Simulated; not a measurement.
Consider InSe/InSe (GaSe type bilayer).

The cell holds 8 atoms: 4 In and 4 Se. Its edges and angles: a = 3.957 Å, b = 3.957 Å, c = 50.100 Å, α = 90.0°, β = 90.0°, γ = 120.0°. It derives from In1Se1. Regions: layer 1 (InSe), 4 atoms (2 In and 2 Se); layer 2 (InSe), 4 atoms (2 In and 2 Se). Vacuum lies along c.

```xyz
8
Lattice="3.9572 0.0000 0.0000 -1.9786 3.4270 0.0000 0.0000 0.0000 50.1000" Properties=species:S:1:pos:R:3
In    0.0000    2.2847   22.3811
In    0.0000    2.2847   19.6287
Se    1.9786    1.1423   23.6733
Se    1.9786    1.1423   18.3326
In    0.0000    0.0000   30.4712
In    0.0000    0.0000   27.7190
Se    0.0000    2.2847   31.7674
Se    0.0000    2.2847   26.4285
```

The structure was relaxed with PBEsol-D3(BJ). At the settings of the band run the largest force is still 0.06 eV/Å. The runs that relaxed it are not among those shown.

Gaps computed with an electronic-structure code without a self-energy: PBEsol 1.12 eV, PBEsol+SOC 1.11 eV and HSE06 1.96 eV.

Estimate the G0W0@PBEsol gap with 6×6×1 mesh, 1103 empty bands, screening to 80 eV, PAW set soft_1 files.

About 2.09 eV: on its mesh the run moves the gap from 1.17 eV by +0.91 eV. A band edge moves to another state on the way. Among the scalar-relativistic levels given, HSE06 is nearest (−0.13 eV). Bands and cutoff are finite, so the gap is not at the basis limit. The miss can reach some tenths of an eV and take either sign; the mesh is an error of its own. The mesh in the plane is coarse for a sheet; gap and any exciton binding can still move on denser ones. The many-body steps are scalar-relativistic: spin-orbit coupling is not in them.

Measured cost of this study's runs, whether or not they are used above (InSe, 8 atoms, k-mesh 6×6×1, cutoff 420 eV), all on 1 × NVIDIA H100 80GB HBM3 (shared by up to 6 runs) with 2 threads of AMD EPYC 7R13 (Zen 3), shared host:

| run | level | empty bands | screening cutoff | frequencies | wall time |
| --- | --- | --- | --- | --- | --- |
| SCF and bands | PBEsol | – | – | – | 16 s |
| G0W0 | PBEsol | 1103 | 80 eV | contour deformation | 2 min |
| SCF and bands | HSE06 | – | – | – | 100 s |
| SCF and bands | PBEsol, spin-orbit | – | – | – | 15 s |

[Paths, hosts, dates, memory and timing lines, banners, echoed tables and standing remarks are left out of the program output.]

[Logs are printed without paths, hosts, clocks, repeated set-up lines and the standing remarks that a program may print on its own settings, such as how far it seeks lower states.]

[Runs of the session that timed out or met a known fault of the program may be left out.]

[Cells called generated may have been cut or substituted from an entry of the Crystallography Open Database or the Materials Project.]

[Hosts, paths, dates, database ids (printed as entryN), source tags and the programs' standing remarks are cut or masked in the printed files.]
